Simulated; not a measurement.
Entries from a set of simulations; values are calculated unless marked as measured.

**I(V) of Pb(111) / 4.5 Å / 1 layer Y(0001) / 5.5 Å / Pb(111)**

The cell holds 21 atoms: 20 Pb and 1 Y. Cell: a = 3.501 Å, b = 3.501 Å, c = 75.450 Å, α = 90.0°, β = 90.0°, γ = 120.0°. It derives from Pb and Y. Regions: left lead, 10 atoms (10 Pb); right lead, 10 atoms (10 Pb); film, 1 atom (1 Y). Vacuum lies along c.

* method: plane-wave DFT, PBE, PAW files; density and current solved under bias between two reservoirs (Landauer), atoms on ideal sites; PAW set soft_1
* program: unnamed code
* settings of one run: cutoff 420 eV, 6×6×1 k-mesh, Fermi-Dirac occupations, smearing width 0.1 eV, lead face Pb(111), film Y(0001), film layers 1, gap left 4.5 Å, gap right 5.5 Å, PAW set soft 1
* cost: 2 runs, 11 min in all on 4 threads of Arm Neoverse V1, shared host (the runs of this entry)
* notes: The program’s warnings: xc potential rough in thin density. On every other k-point the current without the probe differs by up to 12 % (at 0.5 V), so the mesh isn’t converged. Spin-orbit coupling is left out, which matters for Pb.
* conductance at 0 V, with the probe: 2.0e14 S/m²
* current density at 0.5 V, with the probe: 7.62e13 A/m²
* voltage drop at 0.5 V, with the probe: 0.445 V

With the voltage probe the junction passes 7.6e13 A/m² at 0.5 V and has a conductance of 2.0e14 S/m² at 0 V. With 0.28 G0 per surface cell the junction lies between tunnelling and contact.

[Hosts, paths, dates, database ids (printed as entryN), source tags and the programs' standing remarks are cut or masked in the printed files.]
